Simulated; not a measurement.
# Photoemission of NH bridging a bond of graphene in every 14 sites, part 3 of 5

Aim: core-level components, unfolded bands and work function of NH bridging a bond of graphene in every 14 sites.

DFT, PBE, plane-wave PAW, default files, scalar-relativistic.

So far, gap on the k-mesh (eV): step 3 (relaxing the atoms) 0.174. Also work function, upper face (eV): step 2 (the plain sheet) 4.25.

### Step 4. Bands, DOS and potential

The main run: bands along the zone's path, the projected DOS and the planar potential. The cell holds 7 small cells, so the bands are unfolded.

File input.yaml:

```yaml
crystal:
  lattice:
    - [6.1675, 2.1364846711, 0.0]
    - [-4.934, 4.2729693423, 0.0]
    - [0.0, 0.0, 16.378092539]
  atoms:
    - { symbol: H, position: [0.0685724865, 0.045400167, 0.5499737513], spin: 0.3 }
    - { symbol: "N", position: [0.2329180268, 0.1550561121, 0.525397578], spin: 0.3 }
    - { symbol: C, position: [0.1028558041, 0.6243224682, 0.4251328261] }
    - { symbol: C, position: [0.9568358036, 0.1963366329, 0.4278923679], spin: 0.3 }
    - { symbol: C, position: [0.1982070658, 0.2500913139, 0.4465878034], spin: 0.3 }
    - { symbol: C, position: [0.3438224821, 0.6733611795, 0.4249417317], spin: 0.3 }
    - { symbol: C, position: [0.8188172997, 0.766426813, 0.4263155384] }
    - { symbol: C, position: [0.2487014094, 0.0477160895, 0.4464711049], spin: 0.3 }
    - { symbol: C, position: [0.5350297196, 0.9130519928, 0.4228068535] }
    - { symbol: C, position: [0.6274287525, 0.5310461771, 0.4265539069], spin: 0.3 }
    - { symbol: C, position: [0.0536050538, 0.8085779142, 0.4292535973], spin: 0.3 }
    - { symbol: C, position: [0.6738127806, 0.3375256427, 0.4250946895] }
    - { symbol: C, position: [0.9117049423, 0.38485884, 0.423095997], spin: 0.3 }
    - { symbol: C, position: [0.49036908, 0.1013352249, 0.4277858941], spin: 0.3 }
    - { symbol: C, position: [0.3933530424, 0.4897312199, 0.4291740833], spin: 0.3 }
    - { symbol: C, position: [0.7727123527, 0.9599562173, 0.4247471377], spin: 0.3 }
magnetization:
  spin_polarized: true
kpoints:
  mp_grid: { grid: [12, 12, 1] }
scf:
  occupations: { method: fermi_dirac, width: 0.03 }
  n_extra_bands: 13
hamiltonian:
  xc: pbe
  pseudopotentials: { kind: paw }
output:
  forces: true
  write_potential: true
  volumetric_format: []
  efg: { contact_densities: true }
  dos:
    projected: true
    de: 0.05
    e_range: [-30, 12]
    method: { smearing: { sigma: 0.15, scheme: gaussian } }
  eigenstates:
    kpoints:
      - [0.33333333, 0.33333333, 0.0]
      - [0.25, 0.3125, 0.0]
      - [0.16666667, 0.29166667, 0.0]
      - [0.08333333, 0.27083333, 0.0]
      - [0.0, 0.25, 0.0]
      - [-0.08333333, 0.22916667, 0.0]
      # [... 30 more points ...]
      - [0.375, 0.125, 0.0]
      - [0.35416667, 0.22916667, 0.0]
    e_range: [-10.0, 5.0]
    unfold: { supercell_matrix: [[3, 1, 0], [-1, 2, 0], [0, 0, 1]] }
efield:
  axis: 3
  dipole_correction: true
```

Started as:

```console
> dft run input.yaml --threads 8 --pin off --max-ram 12288MiB --backend cpu --events-out ev --progress --plain --runs-dir out
```

Numbers of over 12 decimals in the logs are rounded to 6 here.

Log:

```text
[...]
Crystal: 16 atoms, lattice volume = 604.269 Å³
Basis set: ecut = 420 eV, 11731 PW (Γ), exchange–correlation on 90×90×240 points (8 copies of the dense FFT grid, shifted against one another)
Bands: 44, of which v1, the nominal top of the filled ones, is band 31 counted from 1 (30 counted from 0)
Symmetry: 1 space group operations
k-points: 74 of 144 (time reversal used)
[...]
Starting moments: Σ|m| = 3.6 μB on 12 of 16 sites
[...]
SCF iter   1: F=—  HF=-3918.485218 eV  |F-HF|=—  |Δ(HF+E_count)|=         —  Δρ=3.64e-2 (↑2.80e-2 ↓3.64e-2)  dr2=2.12e1  dr2_m=4.94e-1  M=0.045 μB ∫|m|=0.382 μB  β_m=0.30  ethr=3.10e-3  p=0.000 e·Å  D=7.54e-8 V/Å  ΔV_dip=-0.00 eV  dr2_dipole=2.33e-3  V_vac-E_F(+/−)=8.31/8.31 eV  ⟨swp⟩=15.2  Hψ=48218  notcnv=0  defer=87
[...]
SCF iter  19: F=-3910.600821 eV  HF=-3910.600821 eV  |F-HF|=2.32e-11  |Δ(HF+E_count)|=  1.23e-10  Δρ=7.95e-8 (↑7.41e-8 ↓7.95e-8)  dr2=4.05e-12  dr2_m=3.16e-11  M=-0.000 μB ∫|m|=0.000 μB  ethr=1.00e-12  p=-0.026 e·Å  D=-7.81e-3 V/Å  ΔV_dip=0.13 eV  dr2_dipole=9.11e-16  V_vac-E_F(+/−)=4.43/4.30 eV  ⟨swp⟩=6.0  Hψ=29380  notcnv=0
SCF 1 converged in 19 iterations: F = -3910.600821 eV  dr2 = 4.05e-12
[...]
this state was not tested for a lower state beside it, because the mixer in use, unlike msr1, does not test its closes by its own steps (another_mixer; see scf.mixing.algorithm and scf.lower_state_search)
[...]
efield: sawtooth ramp at fractional position 0.9364 (kept from the solve that this one continues, or follows in the run), width 0.1000; the density the first Hamiltonian is built on has a dipole p = -0.026 e·Å; the dipole correction subtracts the counter field D = -7.81e-3 V/Å, which shifts the + side's vacuum level by +0.13 eV against the − side's; the planar-averaged density in the ramp window peaks in size at 5.9e-7 e/Å³
SCF converged after 19 iterations
Magnetization: -0.0000 μB (31.0000 up, 31.0000 down)
Absolute magnetization: 0.0000 μB (∫|ρ↑−ρ↓|, with the PAW one-centre terms)
[...]
Per-site moments (μB) at R_I (Å): [(7.422389894105209e-8, 0.424133), (-2.627535151819401e-7, 0.424133), (-1.5753507885544936e-7, 0.574674), (4.761529613013289e-7, 0.578903), (1.2665810238332933e-7, 0.604299), (5.620986361016327e-7, 0.573562), (-9.280782805029576e-8, 0.583608), (1.0775940490956099e-7, 0.604813), (1.5394705824912948e-7, 0.577522), (1.440274989580475e-7, 0.582899), (-1.4072047759352643e-7, 0.574674), (3.241399542008323e-7, 0.578434), (-1.8220198145861063e-7, 0.578903), (-7.544142045675264e-7, 0.577522), (-5.71225653041662e-7, 0.573562), (-1.5659481682194995e-7, 0.579440)]
Free energy (F): -3910.600821 eV
[...]
Internal energy: -3910.599746 eV  (E = F + TS)
E sigma→0 (E₀):  -3910.600284 eV
Entropy (-TS):   -0.001076 eV (-0.067 meV/atom)
Fermi energy:    -1.856107 eV
Dipole field:    D = -0.007805 V/Å  (p = -0.026064 e·Å, saw-weighted, corrected)
Work function:   Φ+ = 4.4316 eV   Φ− = 4.3038 eV
[...]
--- Forces (eV/Å), atoms counted from 1 ---
  atom   1  H     -0.00018091     0.00382707    -0.00079471
  atom   2  N     -0.00102798    -0.00264849     0.00207200
  atom   3  C     -0.00177740     0.01345599     0.00576141
  atom   4  C     -0.00778356    -0.00962701     0.00123487
  atom   5  C      0.02246884    -0.01283580    -0.00511849
  atom   6  C      0.00096482    -0.01185480     0.00448721
  atom   7  C      0.00788763    -0.01646705    -0.00395601
  atom   8  C     -0.01500513     0.01876789    -0.01033859
  atom   9  C      0.00587094     0.01008827     0.00157056
  atom  10  C     -0.00702696     0.01626971    -0.00362754
  atom  11  C      0.00775993    -0.01434167     0.00250554
  atom  12  C      0.01342813    -0.00434819     0.00039026
  atom  13  C     -0.00534313    -0.01342985     0.00200414
  atom  14  C      0.00137618     0.00692877     0.00272077
  atom  15  C     -0.00740153     0.01324489     0.00404299
  atom  16  C     -0.01420953     0.00297125    -0.00295299
  max |Σ_I F_I| component: 1.41e-6 eV/Å
[...]
atom   1  H  V_zz =    +3.393689   η = 0.0142   by run symmetry: allowed
            electrostatic potential = -30.471597 V   contact ρ = 3.201823 e/Å³   contact ρ_s (e/Å³): all electrons +0.000001, valence +0.000001
  atom   2  N  V_zz =    +7.438319   η = 0.8275   by run symmetry: allowed
[...]
atom   3  C  V_zz =    +2.116406   η = 0.2175   by run symmetry: allowed
[...]
atom   4  C  V_zz =    +1.926313   η = 0.4128   by run symmetry: allowed
[...]
atom   5  C  V_zz =    +2.205680   η = 0.3338   by run symmetry: allowed
[...]
atom   6  C  V_zz =    +2.206551   η = 0.2402   by run symmetry: allowed
[...]
atom   7  C  V_zz =    +2.101796   η = 0.1432   by run symmetry: allowed
[...]
atom   8  C  V_zz =    +2.222396   η = 0.3125   by run symmetry: allowed
[...]
atom   9  C  V_zz =    +2.296247   η = 0.1281   by run symmetry: allowed
[...]
atom  10  C  V_zz =    +2.270127   η = 0.1356   by run symmetry: allowed
[...]
atom  11  C  V_zz =    +2.047932   η = 0.4277   by run symmetry: allowed
[...]
atom  12  C  V_zz =    +2.219813   η = 0.1770   by run symmetry: allowed
[...]
atom  13  C  V_zz =    +2.284940   η = 0.0956   by run symmetry: allowed
[...]
atom  14  C  V_zz =    +2.046122   η = 0.3625   by run symmetry: allowed
[...]
atom  15  C  V_zz =    +2.085256   η = 0.3853   by run symmetry: allowed
[...]
atom  16  C  V_zz =    +2.134919   η = 0.1592   by run symmetry: allowed
[...]
--- Band table (eV; the first three rows and the last of 148) ---
  k-point 0 ↑: bands = [... 27 lower, -5.0304, -4.7018, -4.2229, -3.6606, -0.0734, 1.5015, 2.0338, 2.0588, ... 9 higher]
  k-point 1 ↑: bands = [... 27 lower, -5.1021, -4.7303, -4.2254, -3.6029, -0.0997, 1.4653, 1.5385, 1.9373, ... 9 higher]
  k-point 2 ↑: bands = [... 27 lower, -5.1158, -4.6247, -4.2080, -3.4778, -0.1798, 0.8670, 1.6106, 1.7021, ... 9 higher]
  k-point 73 ↓: bands = [... 27 lower, -4.9731, -4.1864, -3.4850, -1.9474, -1.7724, -0.2834, 0.8042, 2.4640, ... 9 higher]
```

Elapsed: 6.3 min, on 8 threads of Arm Neoverse N1, shared host; peak memory 3.3 GiB.

Numbers from this step:

```yaml
free_energy: -3910.6008 eV
energy_at_zero_smearing: -3910.6003 eV
smearing_term_ts: 0.001076 eV
fermi_energy: -1.856 eV
gap_on_the_k_mesh: 0.07283 eV
zero_of_energy: valence-band maximum
share_of_occupied_states_in_no_projected_shell: 0.0066 of the occupied states in the window
ionisation_potential_upper_face: 4.468 eV
upper_vacuum_level_less_the_lowest_empty_level_kohn_sham_affinity: 4.395 eV
ionisation_potential_lower_face: 4.340 eV
```

A(k,E), total, spin up over k along the path and E. Zero: valence-band maximum.

Ten even steps from '_' (0.01 eV⁻¹) to '@' (1.54 eV⁻¹), each cell a mean:
```
______..--..____--**##%%%%%%####++......--__________________
______--..________::**########==..______::--________________
____::..____________....::....____________::==----......____
__....________________________________________..::----....__
..----..______________________________________..____..::....
==::______________________________________________..::::====
..____________________________________________....________..
::____________________________________________....________::
----________________________________________________..::==--
..::--..__________________________________________..::--....
....----..______......::::::........____....----====--......
____..::..__________..**@@%%--..________....::::::..________
______::--..__......**##--++##==::..__..----..______....____
________::--::....++##::....==**--..::::....________________
________..::::::==**..______..==++++----::........__________
__________..--++##::............++==##**::....______________
__________..==%%**--..______....==++============::__________
__________..--======--::::::--======....::::----==::________
________..::==--..::--==++==--::..::::________....--..______
________--====__________....______..::..__________..::______
______----++..______________________::::____________--::____
____::--==--__________________________==____________..--____
```
Columns: k along the path (Å⁻¹) from 0 to 4.02; rows upwards: E (eV) from -9.66 to 4.47.

A(k,E), total, spin dn over k along the path and E. Zero: valence-band maximum.

Ten even steps from '_' (0.01 eV⁻¹) to '@' (1.54 eV⁻¹), each cell a mean:
```
______..--..____--**##%%%%%%####++......--__________________
______--..________::**########==..______::--________________
____::..____________....::....____________::==----......____
__....________________________________________..::----....__
..----..______________________________________..____..::....
==::______________________________________________..::::====
..____________________________________________....________..
::____________________________________________....________::
----________________________________________________..::==--
..::--..__________________________________________..::--....
....----..______......::::::........____....----====--......
____..::..__________..**@@%%--..________....::::::..________
______::--..__......**##--++##==::..__..----..______....____
________::--::....++##::....==**--..::::....________________
________..::::::==**..______..==++++----::........__________
__________..--++##::............++==##**::....______________
__________..==%%**--..______....==++============::__________
__________..--======--::::::--======....::::----==::________
________..::==--..::--==++==--::..::::________....--..______
________--====__________....______..::..__________..::______
______----++..______________________::::____________--::____
____::--==--__________________________==____________..--____
```
Columns: k along the path (Å⁻¹) from 0 to 4.02; rows upwards: E (eV) from -9.66 to 4.47.

Peaks of A(k,E) at the labelled points: for each region the eleven nearest the zero at most, each over 6 % of that point's highest, less those above the energy where the solved bands run out; weight and spread sum the levels within three half widths or 0.3 eV, so near peaks share levels. Peaks of the spectral function:

```
point  weight on  E (eV)  A (1/eV)  weight near the peak  rms spread of levels (eV)
    K      total    -8.3      0.52                 0.239                          0
    K      total   -7.26     0.282                  0.18                      0.137
    K      total    -4.7     0.453                 0.259                      0.095
    K      total   -3.78     0.289                 0.119                          0
    K      total   -2.82     0.183                 0.051                          0
    K      total    -2.3     0.488                 0.504                      0.193
    K      total    -1.9     0.809                 0.504                      0.193
    K      total   -0.64     2.805                 1.303                          0
    K      total    0.78     2.945                 1.366                          0
    K      total    1.76     0.805                 0.341                          0
    K      total    3.76     0.315                 0.138                          0
    Γ      total   -8.24     0.429                 0.145                          0
    Γ      total   -7.48     2.013                 1.707                      0.179
    Γ      total   -7.16     1.933                 1.707                      0.179
    Γ      total   -5.28     0.697                 0.372                      0.163
    Γ      total   -3.98     0.947                 0.463                      0.093
    Γ      total   -3.12     3.712                 3.081                      0.164
    Γ      total   -2.82     4.129                 3.081                      0.164
    Γ      total   -1.78     0.373                 0.098                          0
    Γ      total    1.82     0.602                  0.25                          0
    Γ      total     3.4     4.112                 1.826                          0
    Γ      total    4.12     4.293                 1.957                      0.049
    M      total   -7.72     0.773                 0.335                          0
    M      total   -6.42      3.31                 1.654                      0.098
    M      total   -5.42     0.286                  0.06                          0
    M      total    -4.9     0.378                 0.319                      0.164
    M      total    -4.6     0.528                 0.368                      0.228
    M      total   -3.08     1.452                 0.637                          0
    M      total    -2.3     2.217                 1.014                          0
    M      total    -1.6     0.312                 0.086                          0
    M      total   -0.02     0.918                 0.549                      0.087
    M      total    1.62      0.56                 0.232                          0
    M      total     2.7     2.719                 1.272                          0
```

Edge weights, by row:

```
state (among the solved points)  E (eV)      k1      k2  k3  weight
                    valence top  -0.055  0.3571  0.4286   0   0.346
                    valence top  -0.055  0.6429  0.5714   0   0.346
                    valence top  -0.055     0.5       0   0   0.151
                    valence top  -0.055  0.9286  0.7143   0   0.049
              conduction bottom    0.12  0.3571  0.4286   0   0.318
              conduction bottom    0.12  0.6429  0.5714   0   0.318
              conduction bottom    0.12     0.5       0   0   0.124
              conduction bottom    0.12  0.0714  0.2857   0   0.067
```

The DOS has structure finer than the step of the table below, so its rows give means over 1 eV, whole bins alone (the curve runs from -22.8 to 5.96 eV). Peaks (eV: height): total -20.8: 6.95, -18.6: 6.19, -6.9: 7.39, -4.7: 6.31; C 2p -8.5: 3.36, -6.9: 6.53, -4.7: 5.46, -2.3: 3.37; C 2s -20.8: 3.06, -18.6: 4.68, -16.9: 3.29, -15.9: 2.15; N 2p -5.8: 0.613, -4.7: 0.652, -3.1: 0.599, -2.3: 1.76; N 2s -20.8: 1.68, -16.9: 0.206, -13.8: 0.278, -2.3: 0.304.

DOS against E, zero at the valence-band maximum; means over each step; values in states/eV/cell:

```
E (eV)    total     C 2p     C 2s     N 2p     N 2s     H 1s
   -22        0        0        0        0        0        0
   -21     1.99    0.397    0.882    0.128    0.480   0.0844
   -20  0.00589  0.00126  0.00249   3.8e-4  0.00144   2.5e-4
   -19     1.79    0.342     1.35  0.00909   0.0528  0.00708
   -18     1.65    0.465     1.13  0.00446   0.0220  0.00331
   -17     2.46    0.884     1.45   0.0122   0.0659   0.0116
   -16     2.38    0.976     1.28   0.0147   0.0641   0.0136
   -15     2.12    0.932     1.10   0.0109   0.0351  0.00918
   -14     2.53     1.12     1.15   0.0465    0.132   0.0482
   -13     2.31     1.34    0.759   0.0611   0.0776   0.0426
   -12     2.90     1.73    0.868    0.113   0.0908   0.0692
   -11     2.41     1.51    0.656    0.120   0.0434   0.0546
   -10     2.85     2.06    0.517    0.161   0.0220   0.0546
    -9     3.13     2.37    0.463    0.193   0.0166   0.0575
    -8     3.56     2.84    0.376    0.228   0.0131   0.0598
    -7     5.96     5.23    0.311    0.268   0.0238   0.0424
    -6     6.29     5.60    0.189    0.387   0.0205   0.0325
    -5     4.95     4.37    0.103    0.389   0.0209   0.0350
    -4     4.21     3.73   0.0501    0.329   0.0529   0.0296
    -3     3.23     2.60   0.0215    0.451    0.107   0.0250
    -2     3.62     2.65   0.0236    0.807    0.107  0.00767
    -1     1.37     1.19  0.00645    0.164  0.00191  0.00158
     0    0.498    0.437  0.00363   0.0487  0.00112  0.00111
     1     1.35     1.21   0.0112   0.0821  0.00824  0.00398
     2     2.11     1.90   0.0184   0.0935   0.0191   0.0105
     3     2.23     1.80   0.0115    0.102   0.0124   0.0302
     4     4.44     1.78   0.0266    0.165   0.0682    0.256
     5     5.22    0.913   0.0297   0.0724   0.0422    0.170
```

[end of part 3 of 5]

[Logs are printed without paths, hosts, clocks, repeated set-up lines and the standing remarks that a program may print on its own settings, such as how far it seeks lower states.]

[Hosts, paths, dates, database ids (printed as entryN), source tags and the programs' standing remarks are cut or masked in the printed files.]

[Maps of the electrostatic potential energy from the program leave out the sawtooth potential of an applied field or a dipole correction, so their vacuum need not be flat; work functions include it.]
